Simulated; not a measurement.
# Simulated STM of Ni(111)-(√3×√3)R30°-Ce surface alloy, part 2 of 3

What would an STM show on Ni(111)-(√3×√3)R30°-Ce surface alloy at several biases?

Plane-wave DFT, PBE, built-in PAW (the session's first sound run).

So far, work function, upper face (eV): step 2 (relaxation) 1.95.

In doubt: a part-filled 4f shell, where there is one, can sit in one of many states, so energies may not be the lowest and differences between runs may mislead.

### Step 3. Band densities for the images

This step: plane-wave DFT, PBE, built-in PAW; Tersoff-Hamann images.

In the Tersoff-Hamann model the current follows the density of the states between the Fermi level and the bias, at the tip's place. That density is a faint tail, so the mesh is dense, empty bands are added and converged tightly, and narrow windows give the spectrum.

input.yaml

```yaml
crystal:
  lattice:
    - [4.3111019473, 0.0, 0.0]
    - [2.1555509736, 3.7335238047, 0.0]
    - [0.0, 0.0, 24.6768188426]
  atoms:
    - { symbol: Ni, position: [0.0, 0.0, 0.3444528265], spin: 0.7 }
    - { symbol: Ni, position: [0.3333333333, 0.3333333333, 0.3444528265], spin: 0.7 }
    - { symbol: Ni, position: [0.6666666667, 0.6666666667, 0.3444528265], spin: 0.7 }
    - { symbol: Ni, position: [1.7e-09, 0.6666666667, 0.4268083749], spin: 0.7 }
    - { symbol: Ni, position: [0.3333333317, 1.7e-09, 0.4268083749], spin: 0.7 }
    - { symbol: Ni, position: [0.6666666667, 0.3333333317, 0.4268083749], spin: 0.7 }
    - { symbol: Ni, position: [-0.0031711202, 0.3365044535, 0.5092739949], spin: 0.7 }
    - { symbol: Ni, position: [0.3365044535, 0.6666666667, 0.5092739949], spin: 0.7 }
    - { symbol: Ni, position: [0.6666666667, -0.0031711202, 0.5092739949], spin: 0.7 }
    - { symbol: Ni, position: [0.0, 0.0, 0.5891502969], spin: 0.7 }
    - { symbol: Ni, position: [0.3333333333, 0.3333333333, 0.5891502969], spin: 0.7 }
    - { symbol: Ce, position: [0.6666666667, 0.6666666667, 0.6279262618] }
magnetization:
  spin_polarized: true
kpoints:
  mp_grid: { grid: [18, 18, 1] }
hamiltonian:
  xc: pbe
scf:
  occupations: { method: fermi_dirac, width: 0.05 }
  convergence: { dr2_threshold: 1.0e-09 }
  n_extra_bands: 25
efield:
  axis: 3
  dipole_correction: true
  ramp_position: 0.97
  ramp_width: 0.06
output:
  band_densities:
    - { e_range: [-0.2, 0] }
    - { e_range: [-0.7, 0] }
    - { e_range: [-1.5, 0] }
    - { e_range: [0, 0.2] }
    - { e_range: [0, 0.7] }
    - { e_range: [0, 1.5] }
    - { e_range: [-2.0, -1.8] }
    - { e_range: [-1.8, -1.6] }
    - { e_range: [-1.6, -1.4] }
    - { e_range: [-1.4, -1.2] }
    - { e_range: [-1.2, -1.0] }
    - { e_range: [-1.0, -0.8] }
    - { e_range: [-0.8, -0.6] }
    - { e_range: [-0.6, -0.4] }
    - { e_range: [-0.4, -0.2] }
    - { e_range: [0.2, 0.4] }
    - { e_range: [0.4, 0.6] }
    - { e_range: [0.6, 0.8] }
    - { e_range: [0.8, 1.0] }
    - { e_range: [1.0, 1.2] }
    - { e_range: [1.2, 1.4] }
    - { e_range: [1.4, 1.6] }
    - { e_range: [1.6, 1.8] }
    - { e_range: [1.8, 2.0] }
  band_residual_tolerance: 0.0001
  dos: { projected: true, e_range: [-5, 4] }
  write_potential: true
  write_density: true
  volumetric_format: npy
```

The run is started by

```sh
$ dft run input.yaml --threads 4 --pin off --max-ram 12288MiB --backend cpu --events-out ev --progress --plain --runs-dir out
```

Numbers of over 12 decimals in the logs are rounded to 6 here.

Log:

```text
Warning: the band count 130 (scf.n_extra_bands) hosts the net moment |M| = 7.7000 μB (N_el = 210) but caps the reachable moment at 2·n_bands − N_el = 50.0000 μB, below the 131 bands that the automatic rule leaves for it — a moment growing past the seed, or the majority channel's smearing tail, pins there with fewer empty majority states than that count leaves; raise or omit scf.n_extra_bands unless the cap is intended
Ce: projections on atomic orbitals take those of the free atom [Kr 4d10] 4f1 5s2 5p6 5d1 6s2, of charge +0.00 (hamiltonian.pseudopotentials.projection_atoms); the dataset's partial waves leave at most 1.4e-5 of an orbital's norm unspanned inside its sphere
[...]
Crystal: 12 atoms, lattice volume = 397.188 Å³
Basis set: ecut = 420 eV, 7709 PW (Γ)
Bands: 130, of which v1, the nominal top of the filled ones, is band 105 counted from 1 (104 counted from 0)
Symmetry: 6 space group operations
k-points: 37 of 324 (time reversal used)
[...]
Starting moments: Σ|m| = 7.7 μB on 11 of 12 sites
[...]
SCF iter   1: F=—  HF=-70801.376923 eV  |F-HF|=—  |Δ(HF+E_count)|=         —  Δρ=4.56e-2 (↑2.36e-2 ↓4.56e-2)  dr2=2.64e1  dr2_m=3.47e0  M=8.180 μB ∫|m|=8.783 μB  β_m=1.00  ethr=3.10e-3  p=0.000 e·Å  D=2.49e-7 V/Å  ΔV_dip=-0.00 eV  dr2_dipole=3.52e0  V_vac-E_F(+/−)=7.44/7.44 eV  ⟨swp⟩=7.9  Hψ=44700  notcnv=0  defer=318
[...]
SCF iter  21: F=-70810.589619 eV  HF=-70810.589619 eV  |F-HF|=1.19e-9  |Δ(HF+E_count)|=  1.16e-10  Δρ=2.59e-7 (↑8.44e-8 ↓2.59e-7)  dr2=8.31e-10  dr2_m=2.99e-11  M=5.081 μB ∫|m|=6.914 μB  ethr=1.00e-12  p=0.287 e·Å  D=1.31e-1 V/Å  ΔV_dip=-3.23 eV  dr2_dipole=6.26e-11  V_vac-E_F(+/−)=1.85/5.08 eV  ⟨swp⟩=15.9  Hψ=35299  notcnv=0
SCF 1 converged in 21 iterations: F = -70810.589619 eV  dr2 = 8.31e-10
[...]
solved again in the potential of the output density, not every published eigenvalue holds within its bar: in spin ↑, 368 eigenvalues moved, the lowest at band 44; the one that moved furthest (k=0, band 115), published at 5.118 eV, moved by -0.00019 eV, against a bar of 0.00013 eV; in spin ↓, 275 eigenvalues moved, the lowest at band 44; the one that moved furthest (k=0, band 115), published at 4.925 eV, moved by -0.0 [...]
[...]
NSCF: frozen V_eff on 37 k-points
efield: sawtooth ramp at fractional position 0.9700 (kept from the solve that this one continues, or follows in the run), width 0.0600; the density the first Hamiltonian is built on has a dipole p = 0.287 e·Å; the dipole correction subtracts the counter field D = 1.31e-1 V/Å, which shifts the + side's vacuum level by -3.23 eV against the − side's; the planar-averaged density in the ramp window peaks in size at 6.7e-6 e/Å³
SCF converged after 21 iterations
Magnetization: 5.0815 μB (107.5407 up, 102.4593 down)
Absolute magnetization: 6.9201 μB (∫|ρ↑−ρ↓|, with the PAW one-centre terms)
[...]
Per-site moments (μB) at R_I (Å): [(0.712366, 1.026719), (0.712366, 1.026719), (0.744237, 1.026719), (0.703874, 1.026022), (0.703874, 1.026022), (0.703874, 1.026022), (0.492702, 1.007894), (0.492702, 1.007894), (0.492702, 1.007894), (0.080531, 1.007894), (0.080531, 1.007894), (-0.352858, 1.099976)]
Free energy (F): -70810.589619 eV
[...]
Internal energy: -70810.418437 eV  (E = F + TS)
E sigma→0 (E₀):  -70810.504028 eV
Entropy (-TS):   -0.171182 eV (-14.265 meV/atom)
Fermi energy:    4.465310 eV
Dipole field:    D = 0.130955 V/Å  (p = 0.287446 e·Å, saw-weighted, corrected)
Work function:   Φ+ = 1.8504 eV   Φ− = 5.0820 eV
[...]
--- Band table (eV; the first three rows and the last of 74) ---
  k-point 0 ↑: bands = [... 101 lower, 3.6831, 3.6863, 3.7368, 3.7368, 3.8654, 3.8654, 4.3935, 4.7164, ... 21 higher]
  k-point 1 ↑: bands = [... 101 lower, 3.6703, 3.7001, 3.7186, 3.7537, 3.8314, 3.8711, 4.5677, 4.7292, ... 21 higher]
  k-point 2 ↑: bands = [... 101 lower, 3.6638, 3.7206, 3.7562, 3.7938, 3.8662, 3.9543, 4.6927, 4.7757, ... 21 higher]
  k-point 36 ↓: bands = [... 101 lower, 4.2607, 4.3013, 4.4040, 4.4040, 4.4166, 4.5969, 4.5969, 4.6272, ... 21 higher]
--- Band densities, each state counted as filled ---
  window                                       electrons  max residual (eV)  cut levels
  e_range: [-0.2, 0]                 0.864198 + 2.595679             2.2e-6           0
  e_range: [-0.7, 0]                5.589506 + 10.070988             2.4e-6           0
  e_range: [-1.5, 0]               19.793210 + 22.086420             2.5e-6           0
  e_range: [0, 0.2]                  0.759259 + 3.888889             5.3e-6           0
  e_range: [0, 0.7]                 7.348765 + 12.777778             5.0e-5           0
  e_range: [0, 1.5]                10.827160 + 15.836420             2.7e-5           0
  e_range: [-2, -1.8]                3.037037 + 2.888889             2.5e-6           0
  e_range: [-1.8, -1.6]              3.015432 + 3.629630             2.5e-6           0
  e_range: [-1.6, -1.4]              2.567901 + 3.833333             2.3e-6           1
  e_range: [-1.4, -1.2]              3.709877 + 3.379630             2.5e-6           1
  e_range: [-1.2, -1]                3.395062 + 2.438272             2.3e-6           0
  e_range: [-1, -0.8]                3.552469 + 2.580247             2.5e-6           0
  e_range: [-0.8, -0.6]              4.447531 + 3.413580             2.4e-6           0
  e_range: [-0.6, -0.4]              2.209877 + 2.583333             1.8e-6           0
  e_range: [-0.4, -0.2]              0.361111 + 3.024691             1.7e-6           0
  e_range: [0.2, 0.4]                1.308642 + 5.901235             8.2e-6           0
  e_range: [0.4, 0.6]                3.780864 + 2.537037             5.0e-5           0
  e_range: [0.6, 0.8]                2.540123 + 0.867284             4.7e-5           0
  e_range: [0.8, 1]                  0.978395 + 0.817901             3.8e-5           0
  e_range: [1, 1.2]                  0.756173 + 0.657407             2.1e-5           0
  e_range: [1.2, 1.4]                0.623457 + 0.895062             9.8e-6           0
  e_range: [1.4, 1.6]                0.395062 + 0.444444             4.2e-6           0
  e_range: [1.6, 1.8]                0.851852 + 0.638889             5.5e-6           0
  e_range: [1.8, 2]                  0.398148 + 0.694444             4.8e-6           0
```

Elapsed: 4.3 min, on 4 threads of AMD EPYC 9R14 (Zen 4), shared host; peak memory 4.1 GiB.

This step gave:

- energy at zero smearing: -70810.5040 eV
- total moment: 5.081 μB
- work function, upper face: 1.850 eV
- work function, lower face: 5.082 eV
- dipole along the normal: 0.2874 e·Å
- decay constant at -0.2 V: 0.6967 Å⁻¹
- decay constant at -0.7 V: 0.7643 Å⁻¹
- decay constant at -1.5 V: 0.8199 Å⁻¹
- decay constant at +0.2 V: 0.6822 Å⁻¹
- decay constant at +0.7 V: 0.5317 Å⁻¹
- step between the vacuum levels: -3.232 eV

Tip height over the top atom over a1 and a2. Constant current at the density 1.383e-04 e/Å^3, sample bias +0.2 V.

Ten even steps from '0' (3.465 Å) to '9' (3.512 Å), each cell a mean:
```
999999988877666665666677889999
999999988776655554555567788999
999999888776554433334456678899
999999888766544322223345567889
999999887766543221111233556788
889998887766543211000112345678
888998888776543321000011235667
788999888876654321000001234567
788899988877665432210001123456
778899999888776544321111223456
778899999998877665433222233456
678899999999988776654443344456
677899999999998887766555555556
677889999999999988877666666666
777889999999999999888877777777
778889999999999999988888887777
888888999999999999999888888888
888888999999999999999999999999
999999999999999988888999999999
999999998888888888888889999999
999999988888887777778888999999
999999988887777766677778899999
```
Columns: a1 from 0 to 0.967; rows upwards: a2 from 0 to 0.967.

Tip height over the top atom over a1 and a2. Constant current at the density 3.792e-03 e/Å^3, sample bias +0.7 V, tip polarisation 0.4 along the up spin.

Values in Å, 12 rows by 16 columns, each cell a mean:
```
3.478 3.479 3.483 3.488 3.495 3.503 3.509 3.514 3.516 3.516 3.512 3.506 3.499 3.492 3.485 3.480
3.482 3.480 3.483 3.488 3.497 3.506 3.514 3.522 3.527 3.529 3.527 3.521 3.513 3.504 3.495 3.487
3.488 3.483 3.483 3.487 3.495 3.505 3.515 3.526 3.534 3.538 3.538 3.535 3.527 3.517 3.506 3.496
3.494 3.487 3.484 3.485 3.491 3.500 3.511 3.523 3.533 3.539 3.542 3.541 3.536 3.528 3.517 3.505
3.501 3.491 3.486 3.484 3.486 3.493 3.503 3.514 3.525 3.534 3.539 3.541 3.539 3.533 3.523 3.512
3.504 3.494 3.487 3.482 3.483 3.486 3.494 3.503 3.514 3.523 3.531 3.535 3.535 3.531 3.524 3.514
3.504 3.495 3.488 3.482 3.479 3.480 3.485 3.491 3.500 3.508 3.516 3.521 3.524 3.523 3.519 3.512
3.500 3.493 3.487 3.482 3.478 3.477 3.479 3.483 3.489 3.495 3.501 3.507 3.510 3.511 3.510 3.506
3.493 3.490 3.486 3.482 3.480 3.478 3.478 3.480 3.482 3.486 3.489 3.493 3.496 3.497 3.498 3.496
3.487 3.485 3.484 3.483 3.483 3.482 3.483 3.483 3.483 3.483 3.484 3.485 3.486 3.487 3.488 3.487
3.480 3.482 3.483 3.485 3.487 3.489 3.491 3.491 3.491 3.489 3.487 3.485 3.483 3.482 3.481 3.480
3.477 3.479 3.482 3.487 3.491 3.496 3.500 3.502 3.503 3.501 3.497 3.493 3.488 3.483 3.480 3.477
```
Columns: a1 from 0 to 0.967; rows upwards: a2 from 0 to 0.967.

Tip height over the top atom over a1 and a2. Constant current at the density 1.552e-04 e/Å^3, sample bias -0.7 V.

Ten even steps from '_' (3.472 Å) to '@' (3.517 Å), each cell a mean:
```
@@@@@@@@@@%%####**++======------========++++****##%%%%@@@@@@
@@@@@@@@@@%%####**++====----------------====++++**####%%%%@@
%%@@@@@@@@%%%%##**++====--::::::::::::::----====++++**####%%
%%%%%%@@%%%%%%##**++++==--::::............::::--====++****##
####%%%%%%%%%%####**++==--::::....______......::----==++++**
****##%%%%%%%%####**++====--::....__________....::::--====++
++**######%%%%######**++==--::....______________....::--====
++++**####%%%%%%####**++++==--::....____________....::::--==
==++****##%%%%%%%%####**++++==--::....__________....::::--==
==++****##%%%%%%%%%%%%##**++==----::....________....::::--==
==++**####%%%%%%@@%%%%%%##**++==----::............::::----==
++++**####%%@@@@@@@@@@%%%%##**++====--::::::::::::::----====
++****##%%%%@@@@@@@@@@@@%%%%##**++++==----------------====++
****####%%%%@@@@@@@@@@@@@@@@%%##****++======------======++++
**######%%%%@@@@@@@@@@@@@@@@@@%%####****++++++++++++++++++**
########%%%%%%@@@@@@@@@@@@@@@@%%%%####**********************
######%%%%%%%%%%%%@@@@@@@@@@@@@@%%%%%%######******##########
%%%%%%%%%%%%%%%%%%%%%%%%%%%%%%%%%%%%%%%%##########%%%%%%%%%%
@@%%%%%%%%%%##########%%%%%%%%%%%%%%%%%%%%%%%%%%%%%%%%%%@@@@
@@@@@@%%%%%%######******##################%%%%%%%%%%@@@@@@@@
@@@@@@@@%%%%####******++++************######%%%%%%@@@@@@@@@@
@@@@@@@@%%%%##****++++++======++++++******######%%%%@@@@@@@@
```
Columns: a1 from 0 to 0.967; rows upwards: a2 from 0 to 0.967.

Tip height over the top atom over a1 and a2. Constant current at the density 1.650e-04 e/Å^3, sample bias -0.7 V, tip polarisation 0.4 along the up spin.

Ten even steps from '0' (3.464 Å) to '9' (3.519 Å), each cell a mean:
```
999998876655444444455567788999
999998876654433333334456677889
999998876654332222223344566788
889998876654332111112233455677
788888877654332111001122334567
678888877655432110000011233456
667888887765432210000001123345
567788887766543211000000112345
566788888876554321100000112334
566788888887655432111001112234
566788999888765543221111122334
566788999999877654432222223344
567788999999987765544333333445
667788999999998876655444444455
677788999999999887766555555566
777888899999999988777666666667
788888899999999998887777777777
888888888889999888888888888888
988888888888888888888888888999
999988877777777777778888999999
999988877666666666777788899999
999998876665555555666777889999
```
Columns: a1 from 0 to 0.967; rows upwards: a2 from 0 to 0.967.

Density over a1 and a2. Constant height 3.5 Å over the top atom, sample bias -1.5 V.

Values in units of 1e-4 e/Å³, 12 rows by 16 columns, each cell a mean:
```
3.0 3.0 3.0 2.9 2.9 2.8 2.8 2.7 2.7 2.7 2.8 2.8 2.9 2.9 3.0 3.0
3.0 3.0 3.0 2.9 2.9 2.8 2.7 2.7 2.7 2.6 2.7 2.7 2.8 2.8 2.9 2.9
2.9 3.0 3.0 2.9 2.9 2.8 2.7 2.7 2.6 2.6 2.6 2.6 2.7 2.7 2.8 2.9
2.9 2.9 3.0 2.9 2.9 2.8 2.8 2.7 2.6 2.6 2.5 2.6 2.6 2.7 2.7 2.8
2.8 2.9 2.9 3.0 2.9 2.9 2.8 2.8 2.7 2.6 2.6 2.6 2.6 2.6 2.7 2.8
2.8 2.9 2.9 3.0 3.0 3.0 2.9 2.8 2.8 2.7 2.6 2.6 2.6 2.6 2.7 2.7
2.8 2.9 2.9 3.0 3.0 3.0 3.0 2.9 2.9 2.8 2.7 2.7 2.7 2.7 2.7 2.8
2.9 2.9 2.9 3.0 3.0 3.0 3.0 3.0 2.9 2.9 2.8 2.8 2.8 2.8 2.8 2.8
2.9 2.9 3.0 3.0 3.0 3.0 3.0 3.0 3.0 2.9 2.9 2.9 2.9 2.9 2.9 2.9
3.0 3.0 3.0 3.0 3.0 3.0 3.0 3.0 3.0 3.0 3.0 2.9 2.9 2.9 2.9 2.9
3.0 3.0 3.0 2.9 2.9 2.9 2.9 2.9 2.9 2.9 2.9 3.0 3.0 3.0 3.0 3.0
3.0 3.0 3.0 2.9 2.9 2.9 2.8 2.8 2.8 2.8 2.9 2.9 2.9 3.0 3.0 3.0
```
Columns: a1 from 0 to 0.967; rows upwards: a2 from 0 to 0.967.

Local density of states 4 A over the top atom against energy, zero at the Fermi level; values in e/(Å³ eV):

```csv
energy (eV),mean over the cell,over Ce (atom 12),over Ni (atom 10)
-1.90,2.9e-5,2.6e-5,3.0e-5
-1.70,4.0e-5,3.3e-5,4.4e-5
-1.50,4.8e-5,3.7e-5,5.3e-5
-1.30,6.7e-5,4.8e-5,7.6e-5
-1.10,7.7e-5,6.8e-5,8.2e-5
-0.90,7.8e-5,7.6e-5,7.9e-5
-0.70,5.5e-5,5.0e-5,5.8e-5
-0.50,1.0e-4,1.0e-4,1.0e-4
-0.30,7.2e-5,7.1e-5,7.2e-5
-0.10,1.6e-4,1.6e-4,1.6e-4
0.10,3.5e-4,3.4e-4,3.6e-4
0.30,0.00661,0.00679,0.00653
0.50,0.00308,0.00310,0.00307
0.70,0.00328,0.00342,0.00322
0.90,0.00399,0.00409,0.00395
1.10,0.00266,0.00232,0.00283
1.30,0.00310,0.00299,0.00315
1.50,0.00266,0.00308,0.00246
1.70,0.00458,0.00607,0.00388
1.90,0.00174,0.00269,0.00128
```

Spin polarisation of the vacuum states at 4 A against energy, zero at the Fermi level:

```csv
energy (eV),mean over the cell,over Ce (atom 12),over Ni (atom 10)
-1.90,-0.386,-0.308,-0.419
-1.70,-0.0646,-0.193,-0.0158
-1.50,-0.0898,-0.177,-0.0607
-1.30,-0.278,-0.240,-0.288
-1.10,0.315,0.323,0.312
-0.90,-0.362,-0.380,-0.352
-0.70,-0.104,-0.0761,-0.120
-0.50,-0.0845,-0.0732,-0.0909
-0.30,0.214,0.157,0.240
-0.10,0.364,0.332,0.380
0.10,-0.256,-0.261,-0.250
0.30,0.0743,0.0792,0.0714
0.50,-0.0787,-0.0961,-0.0700
0.70,-0.130,-0.141,-0.124
0.90,-0.0144,0.00676,-0.0251
1.10,0.135,0.0673,0.161
1.30,0.00957,0.0370,-0.00309
1.50,0.319,0.383,0.282
1.70,-0.169,-0.184,-0.158
1.90,-0.375,-0.426,-0.327
```

States from -0.2 to 0 eV. The planar mean of the window's density by height over the top atom:

```csv
height over the top atom (Å),planar mean of the window's density (e/Å³)
1.50,9.4e-4
1.75,6.4e-4
2.00,4.5e-4
2.25,3.3e-4
2.50,2.4e-4
2.75,1.7e-4
3.00,1.2e-4
3.25,8.8e-5
3.50,6.3e-5
3.75,4.5e-5
4.00,3.1e-5
4.25,2.2e-5
4.50,1.6e-5
4.75,1.1e-5
5.00,7.5e-6
5.25,5.2e-6
5.50,3.6e-6
5.75,2.5e-6
6.00,1.7e-6
6.25,1.2e-6
6.50,7.9e-7
6.75,5.3e-7
7.00,3.6e-7
7.25,2.4e-7
```

Projected DOS per atom over height of the atomic layer and energy from the Fermi level. Layers: Ni3 Ni3 Ni3 Ni2 Ce from below.

Ten even steps from '0' (0.1 states/eV) to '9' (23.7 states/eV), each cell a mean:
```
00000
00000
00000
00000
00000
00000
00001
00002
00009
00002
00000
11100
11110
10010
10110
00010
00000
00010
00000
00000
00000
00000
```
Columns: height of the atomic layer (Å) from 8.5 to 15.5 (not evenly spaced); rows upwards: energy from the Fermi level (eV) from -4.97 to 3.92.

Site moment by atom:

```csv
atom,site moment (μB)
Ni1,0.712
Ni2,0.712
Ni3,0.744
Ni4,0.704
Ni5,0.704
Ni6,0.704
Ni7,0.493
Ni8,0.493
Ni9,0.493
Ni10,0.081
Ni11,0.081
Ce12,-0.353
```

Spin density in the ca plane at fractional y = 0.667, with atoms of Ni and Ce within 0.2 Å of it.

Values in units of 1e-1 e/Å³, 6 rows by 16 columns, each cell a mean:
```
 0.0  0.2  0.0  4.6  0.4 -0.1 -0.1 -0.1 -0.2 -0.1  0.0  0.0  0.0  0.0  0.0  0.0
 0.2  8.6  0.8  0.0 -0.1 -0.1 -0.1 -0.1 -2.5 -0.5  0.0  0.0  0.0  0.0  0.0  0.0
 0.2  5.0  0.4 -0.1 -0.1  0.1  0.0 -0.1 -1.6 -0.4  0.0  0.0  0.0  0.0  0.0  0.0
 0.0 -0.1 -0.1 -0.1  0.0  5.6  0.8 -0.1 -0.1  0.0  0.0  0.0  0.0  0.0  0.0  0.0
-0.1 -0.1 -0.1  0.1  0.0  2.9  0.4  0.0  0.0  0.0  0.0  0.0  0.0  0.0  0.0  0.0
 0.0 -0.1  0.0  8.2  1.1  0.0  0.0  0.0 -0.1  0.0  0.0  0.0  0.0  0.0  0.0  0.0
```
Columns run along c (16.0 Å, from fractional 0.28 to 0.93 of the cell), rows up along a (4.3 Å). Atoms in or near the plane, at fractional coordinates: Ni at (0.34, 0.67), Ni at (0.43, 0.00), Ni at (0.51, 0.34), Ce at (0.63, 0.67).

[end of part 2 of 3]

[Logs are printed without paths, hosts, clocks, repeated set-up lines and the standing remarks that a program may print on its own settings, such as how far it seeks lower states.]

[Hosts, paths, dates, database ids (printed as entryN), source tags and the programs' standing remarks are cut or masked in the printed files.]
